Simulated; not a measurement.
# A hypothetical structure for TaTiSe2S2, part 2 of 2

Starting from a made-up structure for TaTiSe2S2, the aim is the relaxed cell, its shortest contacts and, where a second run follows, its electronic structure.

DFT, PBE, plane-wave PAW, files of the set soft_1, scalar-relativistic, no spin, cell and ions relaxed at zero pressure; PAW set soft_1 (the session's first sound run).

So far: Starting point; Relaxing cell and atoms. The relaxed cell has a = 3.434, c = 40.581 Å (conventional setting).

## (3) Electronic structure of the relaxed cell

With the geometry fixed, one more self-consistent run, with a narrower smearing and the mesh shown in its input, gives the bands, and its pressure, and its forces where symmetry allows any, show how far the geometry depends on these settings.

This step: DFT, PBE, plane-wave PAW, files of the set soft_1, scalar-relativistic, no spin, bands and density of states at the relaxed cell; PAW set soft_1.

input.yaml

```yaml
crystal:
  lattice:
    - [1.7172239132, 0.9914396886, 13.5268764365]
    - [-1.7172239132, 0.9914396886, 13.5268764365]
    - [0.0, -1.9828793771, 13.5268764365]
  atoms:
    - { symbol: Ta, position: [0.0830524147, 0.0830524147, 0.0830524147] }
    - { symbol: Se, position: [0.6240693609, 0.6240693609, 0.6240693609] }
    - { symbol: Se, position: [0.5436664176, 0.5436664176, 0.5436664176] }
    - { symbol: Ti, position: [0.9172252115, 0.9172252115, 0.9172252115] }
    - { symbol: S, position: [0.786933351, 0.786933351, 0.786933351] }
    - { symbol: S, position: [0.3791865383, 0.3791865383, 0.3791865383] }
kpoints:
  mp_grid: { grid: [10, 10, 10] }
  band_path:
    path:
      - [[0.0, 0.0, 0.0], [0.5, 0.0, 0.0], [0.5, 0.17024801, -0.17024801]]
      - [[0.82975199, 0.5, 0.17024801], [0.5, 0.5, 0.5], [0.0, 0.0, 0.0], [0.33512401, 0.0, -0.33512401]]
      - [[0.66487599, 0.33512401, 0.0], [0.5, 0.5, 0.0], [0.66487599, 0.66487599, 0.17024801], [0.5, 0.5, 0.5]]
      - [[0.5, 0.0, 0.0], [0.82975199, 0.33512401, 0.33512401]]
    npoints: 8
scf:
  occupations: { method: fermi_dirac, width: 0.03 }
  n_extra_bands: 10
hamiltonian:
  xc: pbe
  pseudopotentials: { kind: paw, paw: { folder: soft_1 } }
output:
  forces: true
  stress: true
  write_bands: true
  dos: { projected: true }
  write_density: true
  write_potential: true
  elf: true
  volumetric_format: npy
```

Run with:

```bash
dft run input.yaml --threads 4 --pin off --max-ram 10240MiB --backend cpu --events-out ev --progress --plain --runs-dir out
```

Numbers of over 12 decimals in the logs are rounded to 6 here.

Output:

```text
[...]
Crystal: 6 atoms, lattice volume = 138.179 Å³
Basis set: ecut = 420 eV, 2697 PW (Γ), FFT grids on a1−a2, a2, −a2+a3, exchange–correlation on 48×192×48 points (8 copies of the dense FFT grid, shifted against one another)
Bands: 45, of which v1, the nominal top of the filled ones, is band 35 counted from 1 (34 counted from 0)
Symmetry: 6 space group operations
[...]
k-points: 116 of 1000 (time reversal used)
[...]
SCF iter   1: F=—  HF=-25190.601774 eV  |F-HF|=—  |Δ(HF+E_count)|=         —  Δρ=1.95e-1  dr2=1.77e2  ethr=3.10e-3  ⟨swp⟩=7.7  Hψ=22716  notcnv=0
[...]
SCF iter  13: F=-25181.336072 eV  HF=-25181.336072 eV  |F-HF|=4.66e-8  |Δ(HF+E_count)|=   3.34e-8  Δρ=2.78e-6  dr2=5.15e-8  ethr=1.45e-10  ⟨swp⟩=17.4  Hψ=37814  notcnv=0
SCF 1 converged in 13 iterations: F = -25181.336072 eV  dr2 = 5.15e-8
[...]
NSCF: frozen V_eff on 76 k-points
SCF converged after 13 iterations
Free energy (F): -25181.336072 eV
[...]
Internal energy: -25181.328531 eV  (E = F + TS)
E sigma→0 (E₀):  -25181.332302 eV
Entropy (-TS):   -0.007541 eV (-1.257 meV/atom)
Fermi energy:    8.075377 eV
[...]
--- Forces (eV/Å), atoms counted from 1 ---
  atom   1  Ta     0.00000000     0.00000000     0.00097158
  atom   2  Se     0.00000000    -0.00000000    -0.00063570
  atom   3  Se     0.00000000    -0.00000000    -0.00420896
  atom   4  Ti     0.00000000     0.00000000     0.00430161
  atom   5  S     -0.00000000    -0.00000000    -0.00386008
  atom   6  S      0.00000000     0.00000000     0.00343884
  max |Σ_I F_I| component: 7.29e-6 eV/Å
--- Stress (GPa, compression-positive) ---
       -0.047736       0.000000       0.000000
        0.000000      -0.047736       0.000000
        0.000000       0.000000       0.021803
  P = ⅓ Tr σ = -0.0246 GPa (-0.246 kbar)
--- Band table (eV; the first three rows and the last of 116) ---
  k-point 0: bands = [... 31 lower, 7.1757, 7.6474, 7.6474, 8.1202, 8.1202, 8.5520, 9.1392, 10.7996, ... 6 higher]
  k-point 1: bands = [... 31 lower, 6.9042, 7.4604, 7.5706, 8.1843, 8.6365, 8.7521, 9.1872, 10.5480, ... 6 higher]
  k-point 2: bands = [... 31 lower, 7.0000, 7.0490, 7.2824, 7.8753, 8.6096, 9.3017, 9.5064, 10.3627, ... 6 higher]
  k-point 115: bands = [... 31 lower, 7.1752, 7.6478, 7.6478, 8.1202, 8.1202, 8.8037, 9.0403, 10.8004, ... 6 higher]
```

Elapsed: 38 s, on 4 threads of Arm Neoverse V2, shared host; peak memory 0.87 GiB.

The column dr2 measures how far the density is from self-consistency, as an energy; F and HF (Harris–Foulkes) agree once it is small.

Numbers from this step:

```yaml
free_energy: -25181.3361 eV
energy_at_zero_smearing: -25181.3323 eV
smearing_term_ts: 0.007541 eV
fermi_energy: 8.075 eV
pressure: -0.02456 GPa
```

From bands.tsv, the bands that come nearest the Fermi level along the path, at its corners, in eV from the Fermi level:

```tsv
point	band 31	band 32	band 33	band 34	band 35	band 36	band 37	band 38
Γ	-0.90	-0.90	-0.43	-0.43	0.04	0.04	0.48	1.06
L	-2.08	-1.83	-1.21	-0.85	-0.74	0.05	1.91	2.18
B1	-3.31	-2.97	-2.63	-1.21	0.76	1.14	1.60	1.65
B	-3.31	-2.97	-2.63	-1.21	0.76	1.14	1.60	1.65
Z	-0.90	-0.90	-0.43	-0.43	0.04	0.04	0.73	0.96
Γ	-0.90	-0.90	-0.43	-0.43	0.04	0.04	0.48	1.06
X	-3.32	-2.97	-2.64	-1.21	0.76	1.14	1.61	1.64
Q	-3.32	-2.97	-2.64	-1.21	0.76	1.14	1.61	1.64
F	-2.07	-1.83	-1.10	-0.91	-0.74	0.05	1.91	2.18
P1	-2.07	-1.83	-1.12	-0.89	-0.74	0.05	1.91	2.17
Z	-0.90	-0.90	-0.43	-0.43	0.04	0.04	0.73	0.96
L	-2.08	-1.83	-1.21	-0.85	-0.74	0.05	1.91	2.18
P	-2.07	-1.83	-1.12	-0.89	-0.74	0.05	1.91	2.17
```

Counts of states for the cell as run, both spins, by energy window (eV from the Fermi level):

```
from  to  total
  -8  -7   0.00
  -7  -6   0.44
  -6  -5   2.01
  -5  -4   4.67
  -4  -3   6.14
  -3  -2   4.79
  -2  -1   4.49
  -1   0   2.37
   0   1   3.43
   1   2   3.15
   2   3   6.29
   3   4   4.34
```

Below -8 eV lie 44.0 more states.

Electrostatic potential energy in the ac plane of the cell as run, not the conventional one, at fractional y = 0.083, with atoms of Ta within 0.2 Å of it. With pseudopotentials it is smooth inside the atoms' cores, unlike the true potential.

Values in eV, 13 rows by 16 columns, each cell a mean:
```
 13   8 -16 -32  -9   9  12  13  12  11   0 -21  -7  10  13  13
 13  13  10  -4 -24  -6   8  11  13  13  11   1 -24 -16   7  12
 12  13  13  11   4  -6   0   6   8  12  13  11   4 -21 -21   5
  4  12  13  13  11   6   3   4   4   4  11  13  11   7 -12 -20
-11   5  11  12  13  10   5   5   7   4   1  10  13  12  10  -2
  7   1   7  11  12  13  10   2   4   8   6   2   9  13  12  11
 12  10   7   8  11  11  13  11   3   3   7   5   5   9  13  13
 13  12  11   9   9  10  11  12  12   7   4   4   1   5  10  13
 13  13  13  12  11  10  10  11  12  13  10   7   0 -12   0  10
  8  13  13  13  12  11   9  10  11  12  13  12   9  -3 -28 -13
-23   4  12  13  13  12  11   8   7  10  12  13  13  11  -3 -31
-29 -29  -2  12  13  13  12  11   6   2   8  12  13  13  12  -1
  4 -24 -32  -7  11  13  13  12  11   2 -10   3  11  13  13  12
```
Columns run along a (13.7 Å; values clipped at the 3rd and 97th percentile), rows up along c (13.7 Å). Atoms in or near the plane, at fractional coordinates: Ta at (0.08, 0.08).

ELF in the ac plane of the cell as run, not the conventional one, at fractional y = 0.083, with atoms of Ta within 0.2 Å of it. It is the smooth field of the valence electrons, not physical close to the nuclei.

Ten even steps from '0' (0.00) to '9' (0.82), each cell a mean:
```
001125778733443200001233224663222100000
000122368984356542000123432477622221000
000012334688535776420012344336875222110
000001244345643578874100235543578732221
110000135664333247999741013565436885222
221000002577642113799996300245653478742
212110000257887421368999851013555434775
521221100014799975225799998410234543245
332112211000369999743468999962002344322
111111222210015899986435799998410123332
221000123332100379999864358999962001122
122110012344331014899997433689997410001
011121100234444310269999863236899852000
000112211013445442003799997311368886300
000001122211244554310158999742123577631
100000012222123445432002589985234334553
310000001122211234443210036788634664344
321000000012222112344321001357763478753
422100000001122210123332100013455437987
773110000000011221001122211000123432587
646621100000000112100011221100000122237
573474211000000001221001112110000001112
136536632211000000112111221121100000001
112475675223210000012221244312210000000
```
Columns run along a (13.7 Å), rows up along c (13.7 Å). Atoms in or near the plane, at fractional coordinates: Ta at (0.08, 0.08).

Valence density in the ac plane of the cell as run, not the conventional one, at fractional y = 0.083, with atoms of Ta within 0.2 Å of it. It is the smooth field of the valence electrons, not physical close to the nuclei.

Ten steps, logarithmic in the rise over the least value, from '0' (0.0 e/Å³) to '9' (4.7 e/Å³), each cell a mean:
```
012357999853321100001223346776432110000
000123589986433211000122334689753221000
000012346788654433110011233458997432210
100001223457765444331000122334799864221
210000012344555444544210011233458998532
321100001234444444455432100122334689864
432211000123444443445554321001233347887
653322110001345544334455543100112333567
554332221000124555443345555421001223334
344433222210002345554333455543100012233
233333222221100124555443344555421001122
222222222232211002345554333455543100011
112222222223322100124555543344554321000
001122222222233221001345554444444432100
000011222222223332110123455444454443210
100000112222122233221001234444456654332
210000011222222222322110012344456776543
321000000112222222233221000123344688875
642110000001222222222222110001233458998
986321000000112222222232221000012234799
999853210000001222222233222100000122368
799997421100000112222333333221000001224
368999853211000001222334544322110000012
124799997432110000112233466543221000000
```
Columns run along a (13.7 Å), rows up along c (13.7 Å). Atoms in or near the plane, at fractional coordinates: Ta at (0.08, 0.08).

## (4) What came out

```json
{
 "space group, relaxed": "R3m",
 "conventional cell": "a = 3.434, b = 3.434, c = 40.581 Å; α = 90.0°, β = 90.0°, γ = 120.0°",
 "volume per atom": "23.03 Å³ (guess 21.36)"
}
```

What this shows: TaTiSe2S2 relaxes to R3m with a = 3.434, b = 3.434 and c = 40.581 Å. The guessed volume was 7 % too small. The space group R3m was held in the relaxation, so the end point is a stationary structure within it and may be a saddle against distortions or other arrangements. Bands cross the Fermi level, so it is a metal or semimetal at this level. The electron count is odd, which forces that without spin polarisation or a larger cell. On the 10×10×10 mesh with the narrower smearing (relaxed on 9×9×9) the largest force component is 0.004 eV/Å and the largest stress component is 0.048 GPa, within the relaxation's thresholds of 0.015 eV/Å and 0.05 GPa. The cutoff wasn't tested. Spin-orbit coupling is left out, which can matter for elements this heavy. No dispersion term is used, so weakly bound directions may come out too long. The runs have no spin, and magnetism wasn't tested. Nothing here tests whether the compound is stable against decomposition.

[Logs are printed without paths, hosts, clocks, repeated set-up lines and the standing remarks that a program may print on its own settings, such as how far it seeks lower states.]

[Hosts, paths, dates, database ids (printed as entryN), source tags and the programs' standing remarks are cut or masked in the printed files.]
